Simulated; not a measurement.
**Be3ZnN2O (built on the sites of a database entry of Ba3ZnN2O): cost and accuracy of phonon frequencies**

Which level is worth its cost for the vibrations of Be3ZnN2O (built on the sites of a database entry of Ba3ZnN2O)?

Calculated with an electronic-structure code; DFT PBEsol, scalar-relativistic, plane waves, PAW, in the first sound run; inputs show where later runs differ.

Report form: the programs' logs are mostly left out.

The structure was built from a prototype and need not be the compound's stable phase.

### Step 1. Starting point

Symmetry: P4/mmm, No. 123, tetragonal system. The conventional cell has a = 2.578 Å, b = 2.578 Å, c = 5.773 Å, α = 90.00°, β = 90.00°, γ = 90.00°. Be has 1 O at 1.63 Å and 4 N at 1.83 Å nearest. Be has 2 N at 1.73 Å and 4 O at 1.82 Å nearest. Zn has 2 N at 1.15 Å nearest. Nearest to N lie 1 Zn at 1.15 Å and 5 Be at 1.73 to 1.83 Å. Nearest to O lie 6 Be at 1.63 to 1.82 Å. Farther neighbours and most contacts between anions are not listed.

### Step 2. Rough relaxation

The start is far from rest, so a relaxation with loose tolerances brings it close first.

input.yaml

```yaml
crystal:
  lattice:
    - [2.57778, 0.0, 0.0]
    - [0.0, 2.57778, 0.0]
    - [0.0, 0.0, 5.77258]
  atoms:
    - { symbol: Be, position: [0.0, 0.0, 0.217885] }
    - { symbol: Be, position: [0.0, 0.0, 0.782115] }
    - { symbol: Be, position: [0.5, 0.5, 0.5] }
    - { symbol: Zn, position: [0.5, 0.5, 0.0] }
    - { symbol: "N", position: [0.5, 0.5, 0.80054] }
    - { symbol: "N", position: [0.5, 0.5, 0.19946] }
    - { symbol: O, position: [0.0, 0.0, 0.5] }
kpoints:
  mp_grid: { grid: [8, 8, 4] }
hamiltonian:
  xc: pbesol
scf:
  occupations: { method: gaussian, width: 0.1 }
output:
  forces: true
  stress: true
  eigenvalues: true
relax:
  adjacent_minimum: "off"
  f_tol: 0.05
  max_steps: 80
  cell: { stress_tol: 0.5 }
```

Started as:

```
dft run input.yaml --threads 8 --pin off --max-ram 14336MiB --backend cpu --events-out ev --progress --plain --runs-dir out
```

Elapsed: 16 s, on 8 threads of Arm Neoverse N1, shared host; peak memory 0.46 GiB; 99 s of CPU time.

The steps of the relaxation:

```tsv
step	energy less that of the first step (eV)	largest force component (eV/Å)	pressure (GPa)	volume (Å³)
1	0.0000	88.2819	357.12	38.36
2	-25.3330	27.8848	167.78	40.79
3	-31.8575	12.4292	91.74	43.80
4	-35.2577	4.8228	44.82	46.97
5	-36.7917	1.7890	17.65	49.88
6	-37.1532	0.8709	-0.04	52.08
7	-37.2057	0.4026	0.18	51.76
8	-37.2128	0.1176	-0.21	51.67
9	-37.2155	0.0089	0.16	51.49
10*	-37.6882	0.1381	8.21	51.49
11	-37.7591	0.0394	1.85	52.64
12	-37.7643	0.0166	-0.65	53.03
13	-37.7656	0.0089	0.04	52.88
14*	-37.7733	0.0067	0.14	52.88
```

Relaxation steps marked * repeat the geometry before them on a plane-wave basis chosen anew for their cell, so energy and pressure can jump there.

Forces are held to the 16 operations that the run works with; a distortion that breaks them can't arise in this run.

```tsv
cell as run	before	after	change
a (Å)	2.578	2.652	+2.9 %
b (Å)	2.578	2.652	+2.9 %
c (Å)	5.773	7.516	+30.2 %
volume (Å³/atom)	5.48	7.55	+37.8 %
```

The atoms that moved most (Å, as changes of fractional coordinates times the final cell):

```tsv
atom	dx	dy	dz	length
Be1	0.000	0.000	0.449	0.449
Be2	0.000	0.000	-0.449	0.449
N6	0.000	0.000	0.349	0.349
N5	0.000	0.000	-0.349	0.349
```

Numbers from this step:

| Property | Result |
| --- | --- |
| pressure | 0.1388 GPa |
| volume per atom | 7.554 Å³ |
| gap on the k-mesh | 0 eV |

In this step the volume went from 5.48 to 7.55 Å³/atom.

### Step 3. Bringing the structure to rest

Harmonic phonons are second derivatives at a point where the forces vanish, and they are wanted at zero stress, so atoms and cell are relaxed first.

input.yaml

```yaml
crystal:
  lattice:
    - [2.652411116, 0.0, 0.0]
    - [0.0, 2.652411116, 0.0]
    - [0.0, 0.0, 7.5158203276]
  atoms:
    - { symbol: Be, position: [0.0, 0.0, 0.2776681364] }
    - { symbol: Be, position: [0.0, 0.0, 0.7223318636] }
    - { symbol: Be, position: [0.5, 0.5, 0.5] }
    - { symbol: Zn, position: [0.5, 0.5, 0.0] }
    - { symbol: "N", position: [0.5, 0.5, 0.7540400365] }
    - { symbol: "N", position: [0.5, 0.5, 0.2459599635] }
    - { symbol: O, position: [0.0, 0.0, 0.5] }
kpoints:
  mp_grid: { grid: [14, 14, 6] }
hamiltonian:
  xc: pbesol
scf:
  occupations: { method: gaussian, width: 0.1 }
output:
  forces: true
  stress: true
  eigenvalues: true
relax:
  adjacent_minimum: "off"
  f_tol: 0.005
  max_steps: 80
  cell: { stress_tol: 0.05 }
```

It took 22 s on 8 threads; peak memory 0.55 GiB; 2.6 min of CPU time.

Relaxation path:

```tsv
step	energy less that of the first step (eV)	largest force component (eV/Å)	pressure (GPa)	volume (Å³)
1	0.0000	0.0115	0.36	52.88
2	0.0001	0.0062	0.17	52.93
3	0.0003	0.0063	-0.05	53.00
4	0.0003	0.0048	-0.05	53.01
5	0.0003	0.0033	-0.02	53.01
6*	-0.0003	0.0032	-0.01	53.01
7	-0.0003	0.0018	0.00	53.01
8*	-0.0003	0.0018	0.00	53.01
```

Relaxation steps marked * repeat the geometry before them on a plane-wave basis chosen anew for their cell, so energy and pressure can jump there.

The run keeps the 16 symmetry operations that it works with, so distortions that break them were not tested.

```tsv
conventional cell, symmetrised	before	after	change
a (Å)	2.652	2.657	+0.2 %
b (Å)	2.652	2.657	+0.2 %
c (Å)	7.516	7.510	-0.1 %
volume (Å³/atom)	7.55	7.57	+0.3 %
```

Numbers from this step:

```
pressure        : 0.003171 GPa
volume per atom : 7.573 Å³
```

In this step the volume went from 7.55 to 7.57 Å³/atom.

### Step 4. Tight relaxation

Phonons need a cell at rest on their own settings, so the relaxation is repeated with tight tolerances on forces and stress, using the mesh and the filling of the phonon run that follows.

input.yaml

```yaml
crystal:
  lattice:
    - [2.6568342596, 0.0, 0.0]
    - [0.0, 2.6568342596, 0.0]
    - [0.0, 0.0, 7.5103786523]
  atoms:
    - { symbol: Be, position: [0.0, 0.0, 0.2778668897] }
    - { symbol: Be, position: [0.0, 0.0, 0.7221331103] }
    - { symbol: Be, position: [0.5, 0.5, 0.5] }
    - { symbol: Zn, position: [0.5, 0.5, 0.0] }
    - { symbol: "N", position: [0.5, 0.5, 0.7540084433] }
    - { symbol: "N", position: [0.5, 0.5, 0.2459915567] }
    - { symbol: O, position: [0.0, 0.0, 0.5] }
kpoints:
  mp_grid: { grid: [16, 16, 6] }
hamiltonian:
  xc: pbesol
scf:
  occupations: { method: methfessel_paxton, width: 0.2 }
output:
  forces: true
  stress: true
  eigenvalues: true
relax:
  adjacent_minimum: "off"
  f_tol: 0.001
  max_steps: 60
  cell: { stress_tol: 0.01 }
```

Wall time 26 s (8 threads); peak memory 0.58 GiB; 3.2 min of CPU time.

Little changed from the start: no atom moved by 0.005 Å and no cell edge by 0.1 %.

Numbers from this step:

| Item | Value |
| --- | --- |
| pressure | 1.41e-4 GPa |
| volume per atom | 7.570 Å³ |

The largest force component left is 0.073 meV/Å and the pressure is 0.000 GPa, within the tolerances set. The cell now holds 7.57 Å³/atom.

### Step 5. Phonons at this level, cutoff 420 eV, task phonons by linear response

Phonons at the base level, against which the other rungs are read.

input.yaml

```yaml
crystal:
  lattice:
    - [2.6558438945, 0.0, 0.0]
    - [0.0, 2.6558438945, 0.0]
    - [0.0, 0.0, 7.5127804458]
  atoms:
    - { symbol: Be, position: [0.0, 0.0, 0.2777832936] }
    - { symbol: Be, position: [0.0, 0.0, 0.7222167064] }
    - { symbol: Be, position: [0.5, 0.5, 0.5] }
    - { symbol: Zn, position: [0.5, 0.5, 0.0] }
    - { symbol: "N", position: [0.5, 0.5, 0.7540531529] }
    - { symbol: "N", position: [0.5, 0.5, 0.2459468471] }
    - { symbol: O, position: [0.0, 0.0, 0.5] }
kpoints:
  mp_grid: { grid: [16, 16, 6] }
hamiltonian:
  xc: pbesol
scf:
  occupations: { method: methfessel_paxton, width: 0.2 }
output:
  eigenvalues: true
phonons:
  method: dfpt
```

Run time: 1.7 min. Hardware: 8 threads; peak memory 1.7 GiB.

This step gave:

```yaml
sum_rule_residual_before_enforcement: 1.75e-4 eV/Å²
point_group: 4/mmm
highest_optical_mode_at_the_zone_centre_no_lo_to_term: 820.9 cm⁻¹
lowest_optical_zone_centre_mode: -225.3 cm⁻¹
```

Patterns of degenerate modes are one choice out of their space. The modes at Γ (shares of kinetic energy by element, %) (negative means imaginary):

```tsv
mode	frequency (cm⁻¹)	symmetry	Be %	Zn %	N %	O %
1	-225.3	Eu	66	0	3	31
2	-225.3	Eu	66	0	3	31
3	0.0	acoustic	20	48	21	12
4	0.0	acoustic	20	48	21	12
5	0.0	acoustic	20	48	21	12
6	137.7	Eu	18	52	21	9
7	137.7	Eu	18	52	21	9
8	170.5	A2u	84	11	4	1
9	191.3	Eg	11	0	89	0
10	191.3	Eg	11	0	89	0
11	238.2	Eu	56	0	39	5
12	238.2	Eu	56	0	39	5
13	263.6	Eg	89	0	11	0
14	263.6	Eg	89	0	11	0
15	372.7	Eu	41	0	16	43
16	372.7	Eu	41	0	16	43
17	471.7	A2u	32	32	5	31
18	559.3	A1g	55	0	45	0
19	703.0	A2u	62	1	12	25
20	798.1	A2u	2	8	59	31
21	820.9	A1g	45	0	55	0
```

Displacements in mode 1 (-225.3 cm⁻¹), the largest set to 1:
```
Be1  0.00  0.16  0.00
Be2  0.00  0.16  0.00
Be3  0.00  1.00  0.00
Zn4  0.00  0.00  0.00
N5   0.00 -0.13  0.00
N6   0.00 -0.13  0.00
O7   0.00 -0.53  0.00
```

Displacements in mode 6 (137.7 cm⁻¹), the largest set to 1:
```
Be1 -0.04 -0.88  0.00
Be2 -0.04 -0.88  0.00
Be3 -0.04 -0.95  0.00
Zn4  0.05  1.00  0.00
N5  -0.04 -0.98  0.00
N6  -0.04 -0.98  0.00
O7  -0.04 -0.84  0.00
```

Acoustic zeros apart, the lowest mode solved is imaginary, 225.3i cm⁻¹, so the energy falls along it.

### Step 6. Relaxation at the next level, cutoff 420 eV, level LDA, PAW

LDA is the simplest rung. It overbinds, so a smaller cell is to be expected. The cell is relaxed at this level first, starting from the base cell; the level goes from PBEsol, PAW to LDA, PAW.

This step: DFT LDA, scalar-relativistic, plane waves, PAW.

input.yaml, as its differences from that of step 5:

```diff
@@ -16,3 +16,3 @@
 hamiltonian:
-  xc: pbesol
+  xc: lda
 scf:
@@ -20,4 +20,9 @@
 output:
+  forces: true
+  stress: true
   eigenvalues: true
-phonons:
-  method: dfpt
+relax:
+  adjacent_minimum: "off"
+  f_tol: 0.001
+  max_steps: 60
+  cell: { stress_tol: 0.01 }
```

It took 33 s on 8 threads; peak memory 0.57 GiB; 4 min of CPU time.

Step by step:

```tsv
step	energy less that of the first step (eV)	largest force component (eV/Å)	pressure (GPa)	volume (Å³)
1	0.0000	0.1378	-6.08	52.99
2	-0.0265	0.1015	-3.03	52.19
3	-0.0376	0.0130	0.12	51.42
4	-0.0375	0.0018	0.00	51.45
5	-0.0375	0.0010	0.00	51.45
6	-0.0375	0.0018	0.00	51.46
7	-0.0375	0.0000	0.00	51.46
8*	-0.0306	0.0008	-0.19	51.46
9	-0.0309	0.0001	0.00	51.41
10*	-0.0306	0.0001	-0.01	51.41
```

Relaxation steps marked * repeat the geometry before them on a plane-wave basis chosen anew for their cell, so energy and pressure can jump there.

The run keeps the 16 symmetry operations that it works with, so distortions that break them were not tested.

```tsv
conventional cell, symmetrised	before	after	change
a (Å)	2.656	2.627	-1.1 %
b (Å)	2.656	2.627	-1.1 %
c (Å)	7.513	7.448	-0.9 %
volume (Å³/atom)	7.57	7.34	-3.0 %
```

The relaxed structure:

```cif
data_structure
_symmetry_space_group_name_H-M 'P 1'
_symmetry_Int_Tables_number 1
_cell_length_a 2.6273
_cell_length_b 2.6273
_cell_length_c 7.4475
_cell_angle_alpha 90.000
_cell_angle_beta 90.000
_cell_angle_gamma 90.000
_cell_volume 51.41
loop_
_atom_site_label
_atom_site_type_symbol
_atom_site_fract_x
_atom_site_fract_y
_atom_site_fract_z
_atom_site_occupancy
Be1 Be 0.00000 0.00000 0.27809 1
Be2 Be 0.00000 0.00000 0.72191 1
Be3 Be 0.50000 0.50000 0.50000 1
Zn4 Zn 0.50000 0.50000 0.00000 1
N5 N 0.50000 0.50000 0.75411 1
N6 N 0.50000 0.50000 0.24589 1
O7 O 0.00000 0.00000 0.50000 1
```

This step gave:

- pressure: -0.007603 GPa
- volume per atom: 7.344 Å³

The volume is 7.34 Å³/atom, -3.0 % against the base level.

The cell shrank by 3.0 % in volume.

### Step 7. Phonons at this level, cutoff 420 eV, task phonons by linear response (run 2)

Phonons at this level's own cell.

input.yaml

```yaml
crystal:
  lattice:
    - [2.6272586271, 0.0, 0.0]
    - [0.0, 2.6272586271, 0.0]
    - [0.0, 0.0, 7.4475040212]
  atoms:
    - { symbol: Be, position: [0.0, 0.0, 0.278093519] }
    - { symbol: Be, position: [0.0, 0.0, 0.721906481] }
    - { symbol: Be, position: [0.5, 0.5, 0.5] }
    - { symbol: Zn, position: [0.5, 0.5, 0.0] }
    - { symbol: "N", position: [0.5, 0.5, 0.7541129185] }
    - { symbol: "N", position: [0.5, 0.5, 0.2458870815] }
    - { symbol: O, position: [0.0, 0.0, 0.5] }
kpoints:
  mp_grid: { grid: [16, 16, 6] }
hamiltonian:
  xc: lda
scf:
  occupations: { method: methfessel_paxton, width: 0.2 }
output:
  eigenvalues: true
phonons:
  method: dfpt
```

It took 96 s on 8 threads; peak memory 1.6 GiB.

The highest optical mode at the zone centre (no LO-TO term) is 842.5 cm⁻¹, +21.7 cm⁻¹ against the base run, at a volume -3.0 % from the base. Acoustic zeros apart, the lowest mode solved is imaginary, 222.5i cm⁻¹, so the energy falls along it.

### Step 8. Relaxation at the next level, cutoff 420 eV, level PBE, PAW

PBE is the common GGA; it tends to give cells a little large. The cell is relaxed at this level first, starting from the base cell; the level goes from PBEsol, PAW to PBE, PAW.

This step: DFT PBE, scalar-relativistic, plane waves, PAW.

input.yaml

```yaml
crystal:
  lattice:
    - [2.6558438945, 0.0, 0.0]
    - [0.0, 2.6558438945, 0.0]
    - [0.0, 0.0, 7.5127804458]
  atoms:
    - { symbol: Be, position: [0.0, 0.0, 0.2777832936] }
    - { symbol: Be, position: [0.0, 0.0, 0.7222167064] }
    - { symbol: Be, position: [0.5, 0.5, 0.5] }
    - { symbol: Zn, position: [0.5, 0.5, 0.0] }
    - { symbol: "N", position: [0.5, 0.5, 0.7540531529] }
    - { symbol: "N", position: [0.5, 0.5, 0.2459468471] }
    - { symbol: O, position: [0.0, 0.0, 0.5] }
kpoints:
  mp_grid: { grid: [16, 16, 6] }
hamiltonian:
  xc: pbe
scf:
  occupations: { method: methfessel_paxton, width: 0.2 }
output:
  forces: true
  stress: true
  eigenvalues: true
relax:
  adjacent_minimum: "off"
  f_tol: 0.001
  max_steps: 60
  cell: { stress_tol: 0.01 }
```

Run time: 35 s. Hardware: 8 threads; peak memory 0.58 GiB.

Step by step:

```tsv
step	energy less that of the first step (eV)	largest force component (eV/Å)	pressure (GPa)	volume (Å³)
1	0.0000	0.1383	5.17	52.99
2	-0.0143	0.1051	2.42	53.70
3	-0.0173	0.0293	0.03	54.38
4	-0.0173	0.0208	-0.07	54.42
5	-0.0174	0.0064	-0.06	54.48
6	-0.0174	0.0018	0.00	54.47
7	-0.0174	0.0001	0.00	54.47
8*	-0.0239	0.0004	0.17	54.47
9	-0.0237	0.0003	0.00	54.53
10*	-0.0239	0.0004	0.00	54.53
```

Relaxation steps marked * repeat the geometry before them on a plane-wave basis chosen anew for their cell, so energy and pressure can jump there.

The run keeps the 16 symmetry operations that it works with, so distortions that break them were not tested.

```tsv
conventional cell, symmetrised	before	after	change
a (Å)	2.656	2.688	+1.2 %
b (Å)	2.656	2.688	+1.2 %
c (Å)	7.513	7.546	+0.4 %
volume (Å³/atom)	7.57	7.79	+2.9 %
```

The atoms that moved most (Å, as changes of fractional coordinates times the final cell):

```tsv
atom	dx	dy	dz	length
Be2	0.000	0.000	-0.011	0.011
Be1	0.000	0.000	0.011	0.011
N5	0.000	0.000	-0.007	0.007
N6	0.000	0.000	0.007	0.007
```

The relaxed structure:

```cif
data_structure
_symmetry_space_group_name_H-M 'P 1'
_symmetry_Int_Tables_number 1
_cell_length_a 2.6884
_cell_length_b 2.6884
_cell_length_c 7.5455
_cell_angle_alpha 90.000
_cell_angle_beta 90.000
_cell_angle_gamma 90.000
_cell_volume 54.53
loop_
_atom_site_label
_atom_site_type_symbol
_atom_site_fract_x
_atom_site_fract_y
_atom_site_fract_z
_atom_site_occupancy
Be1 Be 0.00000 0.00000 0.27928 1
Be2 Be 0.00000 0.00000 0.72072 1
Be3 Be 0.50000 0.50000 0.50000 1
Zn4 Zn 0.50000 0.50000 0.00000 1
N5 N 0.50000 0.50000 0.75317 1
N6 N 0.50000 0.50000 0.24683 1
O7 O 0.00000 0.00000 0.50000 1
```

The volume is 7.79 Å³/atom, +2.9 % against the base level.

The cell grew by 2.9 % in volume. First to last step the energy falls by 0.024 eV, across changes of basis; the largest move, 0.011 Å, is that of Be2 and 1 other atom alike.

### Step 9. Phonons at this level, cutoff 420 eV, task phonons by linear response (run 3)

input.yaml

```yaml
crystal:
  lattice:
    - [2.688380771, 0.0, 0.0]
    - [0.0, 2.688380771, 0.0]
    - [0.0, 0.0, 7.5455408536]
  atoms:
    - { symbol: Be, position: [0.0, 0.0, 0.2792826307] }
    - { symbol: Be, position: [0.0, 0.0, 0.7207173693] }
    - { symbol: Be, position: [0.5, 0.5, 0.5] }
    - { symbol: Zn, position: [0.5, 0.5, 0.0] }
    - { symbol: "N", position: [0.5, 0.5, 0.7531698517] }
    - { symbol: "N", position: [0.5, 0.5, 0.2468301483] }
    - { symbol: O, position: [0.0, 0.0, 0.5] }
kpoints:
  mp_grid: { grid: [16, 16, 6] }
hamiltonian:
  xc: pbe
scf:
  occupations: { method: methfessel_paxton, width: 0.2 }
output:
  eigenvalues: true
phonons:
  method: dfpt
```

The job ended after 1.7 min (8 threads; peak memory 1.7 GiB).

Patterns of degenerate modes are one choice out of their space. Modes at Γ, with each element's share of the kinetic energy (negative means imaginary):

```tsv
mode	frequency (cm⁻¹)	symmetry	Be %	Zn %	N %	O %
1	-286.5	Eu	65	0	5	30
2	-286.5	Eu	65	0	5	30
3	-77.2	Eg	40	0	60	0
4	-77.2	Eg	40	0	60	0
5	0.0	acoustic	20	48	21	12
6	0.0	acoustic	20	48	21	12
7	0.0	acoustic	20	48	21	12
8	98.8	Eu	51	1	45	3
9	98.8	Eu	51	1	45	3
10	136.1	Eu	26	51	12	11
11	136.1	Eu	26	51	12	11
12	149.0	A2u	85	10	4	1
13	251.3	Eg	60	0	40	0
14	251.3	Eg	60	0	40	0
15	373.7	Eu	38	0	18	44
16	373.7	Eu	38	0	18	44
17	457.9	A2u	30	34	5	31
18	553.5	A1g	52	0	48	0
19	710.0	A2u	62	1	19	18
20	790.5	A2u	3	7	51	38
21	814.6	A1g	48	0	52	0
```

Displacements in mode 2 (-286.5 cm⁻¹), the largest set to 1:
```
Be1  0.00  0.20  0.00
Be2  0.00  0.20  0.00
Be3  0.00  1.00  0.00
Zn4  0.00  0.00  0.00
N5   0.00 -0.16  0.00
N6   0.00 -0.16  0.00
O7   0.00 -0.53  0.00
```

Displacements in mode 18 (553.5 cm⁻¹), the largest set to 1:
```
Be1  0.00  0.00  1.00
Be2  0.00  0.00 -1.00
Be3  0.00  0.00  0.00
Zn4  0.00  0.00  0.00
N5   0.00  0.00 -0.76
N6   0.00  0.00  0.76
O7   0.00  0.00  0.00
```

The highest optical mode at the zone centre (no LO-TO term) is 814.6 cm⁻¹, -6.2 cm⁻¹ against the base run, at a volume +2.9 % from the base. Acoustic zeros apart, the lowest mode solved is imaginary, 286.5i cm⁻¹, so the energy falls along it.

### Step 10. Relaxation at the next level, cutoff 500 eV, level r2SCAN+rVV10, PAW

The meta-GGA r2SCAN uses the kinetic energy density and often gives cells nearer experiment than a GGA. The rVV10 kernel adds long-range dispersion to the meta-GGA, which matters where layers or molecules are weakly bound. The cell is relaxed at this level first, starting from the base cell; the level goes from PBEsol, PAW to r2SCAN+rVV10, PAW, with a cutoff of 500 eV. More than one thing changes, so a shift can't be laid on one alone.

This step: DFT r2SCAN+rVV10, scalar-relativistic, plane waves, PAW.

input.yaml

```yaml
crystal:
  lattice:
    - [2.6558438945, 0.0, 0.0]
    - [0.0, 2.6558438945, 0.0]
    - [0.0, 0.0, 7.5127804458]
  atoms:
    - { symbol: Be, position: [0.0, 0.0, 0.2777832936] }
    - { symbol: Be, position: [0.0, 0.0, 0.7222167064] }
    - { symbol: Be, position: [0.5, 0.5, 0.5] }
    - { symbol: Zn, position: [0.5, 0.5, 0.0] }
    - { symbol: "N", position: [0.5, 0.5, 0.7540531529] }
    - { symbol: "N", position: [0.5, 0.5, 0.2459468471] }
    - { symbol: O, position: [0.0, 0.0, 0.5] }
kpoints:
  mp_grid: { grid: [16, 16, 6] }
hamiltonian:
  xc: r2scan
  dispersion: rvv10
scf:
  occupations: { method: methfessel_paxton, width: 0.2 }
output:
  forces: true
  stress: true
  eigenvalues: true
relax:
  adjacent_minimum: "off"
  f_tol: 0.001
  max_steps: 60
  cell: { stress_tol: 0.01 }
```

Wall time 53 s (8 threads); peak memory 0.82 GiB; 6.7 min of CPU time.

(Continued in part 2 of 2.)

[Logs are printed without paths, hosts, clocks, repeated set-up lines and the standing remarks that a program may print on its own settings, such as how far it seeks lower states.]

[Hosts, paths, dates, database ids (printed as entryN), source tags and the programs' standing remarks are cut or masked in the printed files.]
